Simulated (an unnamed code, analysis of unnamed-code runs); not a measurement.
## Vibrations at H_C in SiC (F-43m)

Which modes are local to H_C in SiC (F-43m), and how do they shift with mass?

Program: the unnamed code. Level of theory: plane-wave PAW DFT, PBE; finite-displacement force constants among the atoms nearest to a defect, the others at rest; PAW set soft_1. Results are calculated unless marked as measured.

### Step 1. The starting structure

The cell holds 54 atoms: 27 Si, 26 C and 1 H. Cell: a = 9.290 Å, b = 9.290 Å, c = 9.290 Å, α = 60.0°, β = 60.0°, γ = 60.0°. It derives from SiC (space group F-43m). Nearest the centre at fractional (0.417, 0.417, 0.417): H28 at 1.63 Å, Si45 at 1.98 Å, Si27 at 1.98 Å, Si33 at 1.99 Å, Si29 at 1.99 Å, C46 at 3.07 Å, C10 at 3.07 Å, C32 at 3.09 Å. The cell carries charge +1.

The cell's shortest repeat is 9.3 Å.

### Step 2. Vibrational modes, charge +1

Forces under small displacements give the force constants. A mode that lives on the defect needs only the atoms around it, at up to six displacements each.

The 9 atoms nearest to the defect's light atom are displaced in turn, the others stay at rest.

phon.qp1/input.yaml

```yaml
crystal:
  lattice:
    - [0.0, 6.56908479, 6.56908479]
    - [6.56908479, 0.0, 6.56908479]
    - [6.56908479, 6.56908479, 0.0]
  atoms:
    - { symbol: Si, position: [-0.00445324714, 0.0034723753, 0.00355374334] }
    - { symbol: C, position: [0.08020462879, 0.08641736471, 0.08649702534] }
    - { symbol: Si, position: [-0.00027080935, 0.00166756836, 0.33630130038] }
    - { symbol: C, position: [0.08043228056, 0.08488141235, 0.42040379753] }
    - { symbol: Si, position: [-0.00349062208, 0.00252969133, 0.67060939929] }
    - { symbol: C, position: [0.07927742011, 0.08583295543, 0.75413836649] }
    - { symbol: Si, position: [-0.00026970876, 0.33622710279, 0.00173721387] }
    - { symbol: C, position: [0.08043871148, 0.42032646255, 0.08494937641] }
    - { symbol: Si, position: [-0.00113084712, 0.33418982352, 0.33425748651] }
    - { symbol: C, position: [0.08419643285, 0.41829640398, 0.41836195989] }
    - { symbol: Si, position: [-0.00287764264, 0.33463007353, 0.66893263366] }
    - { symbol: C, position: [0.08152640954, 0.41958398694, 0.75032950407] }
    - { symbol: Si, position: [-0.00348946575, 0.6705309611, 0.0026055163] }
    - { symbol: C, position: [0.079280812, 0.75406204314, 0.08590658997] }
    - { symbol: Si, position: [-0.00288485203, 0.66887200826, 0.33470411009] }
    - { symbol: C, position: [0.08152241992, 0.75026508416, 0.41965881918] }
    - { symbol: Si, position: [-0.00317647018, 0.66992801974, 0.67000407257] }
    - { symbol: C, position: [0.08040299019, 0.75263938194, 0.75271471605] }
    - { symbol: Si, position: [0.32910585495, 0.00391324568, 0.00401417451] }
    - { symbol: C, position: [0.41303016712, 0.0864148186, 0.08649097269] }
    - { symbol: Si, position: [0.32845417314, 0.00166954025, 0.33629327478] }
    - { symbol: C, position: [0.41109205198, 0.08028333885, 0.42403505] }
    - { symbol: Si, position: [0.32791486572, 0.00087251456, 0.67122600845] }
    - { symbol: C, position: [0.41541134767, 0.08494860999, 0.75037829618] }
    - { symbol: Si, position: [0.32845814533, 0.33622248964, 0.00172926547] }
    - { symbol: C, position: [0.41109366624, 0.42394893557, 0.08033271449] }
    - { symbol: Si, position: [0.33680323572, 0.32579697326, 0.32584156781] }
    - { symbol: H, position: [0.54060889566, 0.29245287881, 0.29245725694] }
    - { symbol: Si, position: [0.32752793635, 0.33251215053, 0.67858131778] }
    - { symbol: C, position: [0.41472942445, 0.41957809211, 0.75031902012] }
    - { symbol: Si, position: [0.32792535317, 0.67111571602, 0.00095912875] }
    - { symbol: C, position: [0.41541735526, 0.75025141019, 0.0850612455] }
    - { symbol: Si, position: [0.32752191081, 0.67851227892, 0.33261352104] }
    - { symbol: C, position: [0.4147252614, 0.75026748993, 0.41965323274] }
    - { symbol: Si, position: [0.3294122443, 0.66992496165, 0.66999883037] }
    - { symbol: C, position: [0.41346199906, 0.75249061024, 0.75257118174] }
    - { symbol: Si, position: [0.66358192855, 0.00346281386, 0.00354722533] }
    - { symbol: C, position: [0.74540585976, 0.08762392541, 0.08771124184] }
    - { symbol: Si, position: [0.66333455136, 0.00282041615, 0.33666132341] }
    - { symbol: C, position: [0.75072084791, 0.08029157526, 0.4240389522] }
    - { symbol: Si, position: [0.66613729212, 0.00087099603, 0.67122210887] }
    - { symbol: C, position: [0.74690908769, 0.0858277751, 0.75413352179] }
    - { symbol: Si, position: [0.66334243227, 0.33657314101, 0.00287849964] }
    - { symbol: C, position: [0.75073386097, 0.42394008083, 0.08036395518] }
    - { symbol: Si, position: [0.6776999824, 0.32580308991, 0.32588315069] }
    - { symbol: C, position: [0.745344981, 0.41830484726, 0.41836281338] }
    - { symbol: Si, position: [0.66549268444, 0.33462554605, 0.66892292065] }
    - { symbol: C, position: [0.74766704169, 0.41916700566, 0.75166440733] }
    - { symbol: Si, position: [0.66614750593, 0.67111168575, 0.00096295479] }
    - { symbol: C, position: [0.74690776978, 0.75405456219, 0.08590535146] }
    - { symbol: Si, position: [0.66548488348, 0.66886603422, 0.33470023326] }
    - { symbol: C, position: [0.74766029698, 0.75159974407, 0.41924600926] }
    - { symbol: Si, position: [0.66410290765, 0.66893700799, 0.66901651215] }
    - { symbol: C, position: [0.74763290197, 0.75248625803, 0.75257146788] }
  host:
    repeats: [3, 3, 3]
    atoms:
      - { symbol: Si, position: [0.0, 0.0, 0.0] }
      - { symbol: C, position: [0.25, 0.25, 0.25] }
total_charge: 1
basis:
  ecutwfc: 420
  xc_grid: 2
hamiltonian:
  xc: pbe
  pseudopotentials: { kind: paw, paw: { folder: soft_1 } }
kpoints:
  mp_grid: { grid: [1, 1, 1] }
scf:
  occupations: { method: fermi_dirac, width: 0.01 }
  max_iter: 60
output: {}
checkpoint:
  read: "../qp1.relax_smeared.run"
  write: "../phon.qp1.run"
  compress: false
  write_wavefunctions: false
  write_every: 100000
phonons:
  supercell: [1, 1, 1]
  displaced_sites: [21, 25, 26, 27, 38, 39, 42, 43, 44]
```

On the command line:

```console
$ dft run input.yaml --threads 4 --pin off --max-ram 7536MiB --backend cpu --events-out ev --progress --plain --runs-dir out
```

Numbers of over 12 decimals in the logs are rounded to 6 here.

The log of the run:

```text
[... repeated set-up lines and file paths are left out, and long positions are rounded to six places ...]
Engine: dft, aarch64-unknown-linux-gnu
Pseudopotentials: kind: paw
Pseudopotential: Si, paw, valence charge 4, recommended cutoff 420 eV (normal), soft_1/Si.paw
Pseudopotential: C, paw, valence charge 4, recommended cutoff 420 eV (normal), soft_1/C.paw
Pseudopotential: H, paw, valence charge 1, recommended cutoff 420 eV (normal), soft_1/H.paw
Functional definition: PBE
  parameter kappa = 0.804
  parameter beta = 0.066725
  exchange = pbe_x(kappa = kappa, mu = beta*pi^2/3)
  correlation = pbe_c(beta = beta)
Crystal: 54 atoms, lattice volume = 566.950 Å³
Basis set: ecut = 420 eV, 11017 PW (Γ), exchange–correlation on 128×128×128 points (8 copies of the dense FFT grid, shifted against one another)
Bands: 160, of which v1, the nominal top of the filled ones, is band 106 counted from 1 (105 counted from 0)
Symmetry: 1 space group operations
k-points: 1
Non-local potential: Si, projectors of the file, l = 0: 2, l = 1: 2, l = 2: 1
Non-local potential: C, projectors of the file, l = 0: 2, l = 1: 2, l = 2: 1
Non-local potential: H, projectors of the file, l = 0: 2, l = 1: 1
PAW form: soft (Blöchl's): semilocal exchange-correlation on the pseudo side does not see the compensation charge
PAW one-centre angular grid: Si, 110 points (default); XC on 64 Gauss nodes
PAW one-centre angular grid: C, 110 points (default); XC on 64 Gauss nodes
PAW one-centre angular grid: H, 110 points (default); XC on 64 Gauss nodes
Initial density: read from a saved state, or passed on in memory by an earlier SCF of this step, an earlier step, the calling program or the single point that the run made first
Initial wavefunctions: those read from a saved state, or passed on in memory by an earlier step or the calling program
Functional: x = pbe(κ = 0.804, μ = 0.219515), c = pbe(β = 0.066725)
iter 1 solved again at ethr=5.51e-12 eV; its pass at ethr=3.10e-3 eV (dr2=1.17e-8 eV) is discarded
SCF iter   1: F=—  HF=-23712.913641 eV  |F-HF|=—  |Δ(HF+E_count)|=         —  Δρ=1.32e-6  dr2=1.16e-8  ethr=5.51e-12  ⟨swp⟩=3.0  Hψ=460  notcnv=0
preconditioner: auto → Resta (q_TF=auto, 2.316 Å⁻¹)  ε∞=5.1  [insulator: Δε(μ)=2.141 eV  Ē_g=11.214 eV  σ=0.010 eV  W_gap=1.00  n_scr=112 (ndim 8)  ℏωp=22.7 eV  f_vac=0.000  D(μ)=0.00/eV (n_scr^D=0)  ε∞_Penn≈5.1]
SCF iter   2: F=—  HF=-23712.913641 eV  |F-HF|=—  |Δ(HF+E_count)|=  7.89e-10  Δρ=7.57e-7  dr2=3.91e-9  ethr=5.48e-12  ⟨swp⟩=3.0  Hψ=256  notcnv=0
SCF iter   3: F=—  HF=-23712.913641 eV  |F-HF|=—  |Δ(HF+E_count)|=   1.26e-9  Δρ=2.62e-7  dr2=5.66e-10  ethr=1.84e-12  ⟨swp⟩=3.0  Hψ=267  notcnv=0
SCF iter   4: F=-23712.913641 eV  HF=-23712.913641 eV  |F-HF|=3.64e-12  |Δ(HF+E_count)|=  7.64e-11  Δρ=3.75e-8  dr2=6.49e-12  ethr=1.00e-12  ⟨swp⟩=3.0  Hψ=594  notcnv=0
SCF 1 converged in 4 iterations: F = -23712.913641 eV  dr2 = 6.49e-12
[...]
SCF 2 converged in 8 iterations: F = -23712.913587 eV  dr2 = 9.10e-13
[...]
SCF 3 converged in 5 iterations: F = -23712.913585 eV  dr2 = 4.12e-12
[...]
SCF 4 converged in 8 iterations: F = -23712.913575 eV  dr2 = 8.49e-13
[...]
SCF 5 converged in 6 iterations: F = -23712.913574 eV  dr2 = 1.15e-12
[...]
SCF 6 converged in 8 iterations: F = -23712.913566 eV  dr2 = 8.16e-13
[...]
SCF 7 converged in 6 iterations: F = -23712.913583 eV  dr2 = 1.15e-12
[...]
SCF 8 converged in 8 iterations: F = -23712.913580 eV  dr2 = 6.21e-13
[...]
SCF 9 converged in 5 iterations: F = -23712.913566 eV  dr2 = 1.62e-12
[...]
SCF 10 converged in 8 iterations: F = -23712.913569 eV  dr2 = 4.16e-13
[...]
SCF 11 converged in 5 iterations: F = -23712.913563 eV  dr2 = 1.68e-12
[...]
SCF 12 converged in 8 iterations: F = -23712.913566 eV  dr2 = 4.40e-13
[...]
SCF 13 converged in 5 iterations: F = -23712.913567 eV  dr2 = 1.72e-12
[...]
SCF 14 converged in 8 iterations: F = -23712.913581 eV  dr2 = 6.43e-13
[...]
SCF 51 converged in 5 iterations: F = -23712.913565 eV  dr2 = 2.31e-12
[...]
SCF 52 converged in 8 iterations: F = -23712.913566 eV  dr2 = 4.40e-13
[...]
SCF 53 converged in 5 iterations: F = -23712.913567 eV  dr2 = 2.15e-12
[...]
SCF 54 converged in 8 iterations: F = -23712.913570 eV  dr2 = 4.37e-13
[...]
SCF 55 converged in 5 iterations: F = -23712.913563 eV  dr2 = 2.20e-12
SCF converged after 4 iterations
Free energy (F): -23712.913641 eV
Harris-Foulkes:  -23712.913641 eV  (|F-HF|=3.64e-12)
Internal energy: -23712.913641 eV  (E = F + TS)
E sigma→0 (E₀):  -23712.913641 eV
Fermi energy:    10.575663 eV
--- Per-component energies (eV) ---
  E_band       = 736.281123
  E_kinetic    = 3528.644563
  E_local      = -2706.197712  (includes V_loc(G=0)·N_el)
  E_nonlocal   = 1177.296356
  E_hartree    = 924.580016
  E_xc         = -2795.481440
  E_vxc        = -2863.556402  (∫ρ·V_xc dr)
  E_paw        = -16416.722743  (= ΣΔE_a)
  E_vpaw       = -249.065933  (= ΣTr[D̂ρ^β])
  E_aug_tail   = 0.000228  (compensation charges beyond the density's cutoff)
  E_ewald      = -7425.032909
  E_smearing   = -0.000000  (= −TS)
  E_closure    = 0.000000  (closes the sum)
  E_deformation_potential = 17.636177  (in the stress; not in F)
  Σ components = -23712.913641   (vs F -23712.913641, Δ=0.00e0)
--- Forces (eV/Å), atoms counted from 1 ---
  atom   1  Si     0.00339812    -0.00097240    -0.00046601
  atom   2  C     -0.00047054     0.00091785     0.00078150
  [... 7 atoms left out ...]
  atom  10  C     -0.00079728     0.00005075     0.00091586
  [... 13 atoms left out ...]
  atom  24  C      0.00043189    -0.00001337    -0.00038360
  [... 2 atoms left out ...]
  atom  27  Si     0.00049539     0.00025075    -0.00328504
  atom  28  H     -0.00052960     0.00071251    -0.00074679
  atom  29  Si    -0.00500416     0.00266055    -0.00057101
  [... 2 atoms left out ...]
  atom  32  C      0.00105227    -0.00180352     0.00194240
  atom  33  Si    -0.00695429    -0.00199496     0.00220509
  atom  34  C      0.00247030     0.00212730    -0.00126464
  [... 10 atoms left out ...]
  atom  45  Si     0.00036258     0.00084241     0.00174065
  atom  46  C     -0.00246019    -0.00201273    -0.00274557
  [... 8 atoms left out ...]
  max |Σ_I F_I| component: 8.94e-7 eV/Å
--- Band table (eV) ---
  k-point 0: bands = ["-6.0065", "-4.1033", "-4.0723", "-4.0632", [... 152 left out ...] "16.8584", "16.9140", "16.9816", "17.0380"]
--- Phonons: 54 displaced members + reference (amplitude 0.0025 Å, Σ member SCF iterations 356) ---
  symmetry images taken by strict's conditions (phonons.symmetry_images: auto; settled by no image being taken that strict refuses)
  force constants formed among 9 of 54 sites (C 21, C 25, Si 26, H 27, Si 38, C 39, Si 42, C 43, Si 44); the other 45 at rest. The modes move the named sites alone.
  the frequencies, the zero-point energy and the sums are of the block with the acoustic sum rule laid on its rows. Row sums over every site: 1.6e-4 eV/Å² at the most
  transpose residual: 7.8e-5 eV/Å²
  largest component of a force at the reference: 3.7e-3 eV/Å on a named site, 7.0e-3 eV/Å on a site at rest
  frequencies among the named sites at Γ of the cell (cm⁻¹): 262.74 331.03 340.93 347.64 359.18 371.47 386.85 428.10 451.56 453.07 455.82 501.00 687.53 689.20 692.21 695.28 733.83 743.14 746.33 756.27 772.02 777.63 799.51 804.04 858.13 1144.91 1800.69
  unstable modes among the named sites: 0
  frequencies as built, with no sum rule (cm⁻¹): 262.74 331.03 340.93 347.64 359.18 371.47 386.85 428.10 451.56 453.06 455.82 501.00 687.53 689.20 692.21 695.29 733.83 743.14 746.33 756.27 772.02 777.64 799.51 804.04 858.13 1144.90 1800.69
  zero-point energy: 1.078050 eV/cell   skipped modes (ω ≤ 0): 0
  not written: the harmonic force-constant file, the file of eigenvectors (these modes' are written with the force constants), the density of states and the dispersion, which are of every site
```

The job ended after 1.9 min (4 threads of Arm Neoverse V1, shared host; peak memory 0.66 GiB).

Frequencies (cm⁻¹): 263, 331, 341, 348, 359, 371, 387, 428, 452, 453, 456, 501, 688, 689, 692, 695, 734, 743, 746, 756, 772, 778, 800, 804, 858, 1145, 1801.

The highest modes, neighbours within 0.3 cm⁻¹ together, with the atoms that hold the largest share of the mass-weighted motion:

```tsv
mode (cm⁻¹)	modes	mostly on	share
1801	1	H28	0.97
1145	1	H28	0.92
858	1	4 C atoms	0.63
804	1	4 C atoms	0.78
800	1	4 C atoms	0.80
778	1	4 C atoms	0.89
772	1	4 C atoms	0.95
756	1	4 C atoms	0.85
746	1	4 C atoms	0.83
743	1	4 C atoms	0.86
734	1	4 C atoms	0.88
695	1	4 C atoms	0.79
```

Displacements in the mode at 1801 cm⁻¹, the longest set to 1:

```tsv
atom	x	y	z
H28	0.00	0.71	0.71
C22	0.00	0.00	-0.02
C26	0.00	-0.02	0.00
C44	0.00	0.00	-0.02
C40	0.00	-0.02	0.00
```

The same force constants with one atom's mass changed (harmonic; one of equivalent atoms and modes; a selection: the three modes with most weight on each atom were tried, and rows pass where the shift fits the atom's share). 0.113 u is the muon, whose zero-point motion makes the harmonic value poor.

```tsv
atom	mass (u)	new mass (u)	mode (cm⁻¹)	with the new mass (cm⁻¹)	old over new
H28	1.008	0.113	1801	5311	0.339
H28	1.008	2.014	1801	1293	1.392
H28	1.008	2.014	1145	869	1.317
H28	1.008	3.016	1801	1078	1.671
Si27	28.085	29.974	341	336	1.016
Si27	28.085	29.974	331	327	1.013
Si27	28.085	29.974	263	258	1.016
```

### Step 3. Summary of results

```
atoms displaced      : 9
highest modes        : 1801, 1145, 858, 804 cm⁻¹
highest mode lies on : H28, share 0.97
```

The highest mode among the displaced atoms lies at 1801 cm⁻¹, with a share of 0.97 on H28. More than 3 % above the host's highest zone-centre mode (944 cm⁻¹, from a linear-response run of the host's unit cell, which may be at another functional or a lower cutoff, so it is good to some per cent) lie 1801 cm⁻¹ (H28), 1145 cm⁻¹ (H28). A mode above the host's spectrum can't spread into the crystal, and holding atoms can only lower the highest mode, so that one is local unless the host has higher modes off the zone centre. In the relaxed cell the nearest neighbours of H28 are Si27 at 1.64 Å, Si45 at 1.64 Å and Si43 at 2.24 Å. Deuterium moves the 1801 cm⁻¹ mode to 1293 cm⁻¹, a ratio of 1.392 against √2 = 1.414 for a hydrogen on a fixed wall. These values are harmonic: anharmonicity lowers a free stretch of hydrogen by some per cent, and for hydrogen in a short hydrogen bond or a bridge it is much larger. Limits: harmonic modes at zero temperature, the far atoms held, one cell of 54 atoms sampled at the zone centre, and PBE's own bond lengths, which move frequencies by a few per cent.

[Logs are printed without paths, hosts, clocks, repeated set-up lines and the standing remarks that a program may print on its own settings, such as how far it seeks lower states.]

[Hosts, paths, dates, database ids (printed as entryN), source tags and the programs' standing remarks are cut or masked in the printed files.]

[For some hosts the program warned that the k-mesh of the response run may be too coarse for force constants and the static dielectric constant; such warnings are not shown here.]
